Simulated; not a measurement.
Computed results, one entry a study.

```
! title: Black phosphorene bilayer (AB) in a perpendicular field
! method: plane-wave DFT, PBE-D3(BJ), built-in PAW (and 1 further level or step)
! program: unnamed code
! settings of one run: cutoff 420 eV, 10×14×1 k-mesh, smearing width 0.02585 eV, 2 layers, stack black phosphorene bilayer (AB), PAW set soft 2
! cost: 12 runs, 26 min in all on 2 threads of Intel Xeon at 2.50GHz (Skylake/Cascade Lake), shared host (the runs of this entry)
! notes: The program’s warnings: xc potential rough in thin density. Semilocal functionals give gaps that are too small, and excitons are not included.
! gap without field: 0.0918 eV
! ionisation energy, upper face: 4.40 eV
! electron affinity, upper face: 4.31 eV
! equivalent conductor thickness, atoms held: 9.34 Å
CELL_PARAMETERS angstrom
4.32011 0.00000 0.00000
0.00000 3.30618 0.00000
0.00000 0.00000 25.23813
ATOMIC_POSITIONS crystal
P 0.07942 0.00000 0.35660
P 0.42269 0.50000 0.35662
P 0.92340 0.00000 0.44158
P 0.57865 0.50000 0.44160
P 0.07660 0.50000 0.55842
P 0.42135 0.00000 0.55840
P 0.92058 0.50000 0.64340
P 0.57731 0.00000 0.64338
```

```
! title: 4-layer 1T-SnSSe (AA) in a perpendicular field
! method: plane-wave DFT, PBE-D3(BJ), built-in PAW (and 1 further level or step)
! program: unnamed code
! settings of one run: cutoff 420 eV, 12×12×1 k-mesh, smearing width 0.02585 eV, 4 layers, stack 4-layer 1T-SnSSe (AA), PAW set soft 2
! cost: 6 runs, 33 min in all on 4 threads of Intel Xeon at 2.50GHz (Skylake/Cascade Lake), shared host (the runs of this entry)
! notes: The program’s warnings: xc potential rough in thin density. Semilocal functionals give gaps that are too small, and excitons are not included. Spin-orbit coupling is left out, which matters for the bands of elements this heavy.
! gap without field: 0.444 eV
! ionisation energy, upper face: 6.38 eV
! electron affinity, upper face: 5.94 eV
! step between the vacuum levels: 0.901 eV
! equivalent conductor thickness, atoms held: 20.9 Å
CELL_PARAMETERS angstrom
3.75212 0.00000 0.00000
-1.87606 3.24943 0.00000
0.00000 0.00000 38.81613
ATOMIC_POSITIONS crystal
Se 0.66667 0.33333 0.23186
Sn 0.00000 0.00000 0.27352
S 0.33333 0.66667 0.31116
Se 0.66667 0.33333 0.38424
Sn 0.00000 0.00000 0.42582
S 0.33333 0.66667 0.46343
Se 0.66667 0.33333 0.53665
Sn 0.00000 0.00000 0.57822
S 0.33333 0.66667 0.61584
Se 0.66667 0.33333 0.68888
Sn 0.00000 0.00000 0.73051
S 0.33333 0.66667 0.76814
```

[Logs are printed without paths, hosts, clocks, repeated set-up lines and the standing remarks that a program may print on its own settings, such as how far it seeks lower states.]

[Hosts, paths, dates, database ids (printed as entryN), source tags and the programs' standing remarks are cut or masked in the printed files.]

[Maps of the electrostatic potential energy from the program leave out the sawtooth potential of an applied field or a dipole correction, so their vacuum need not be flat; planar profiles and work functions include it.]
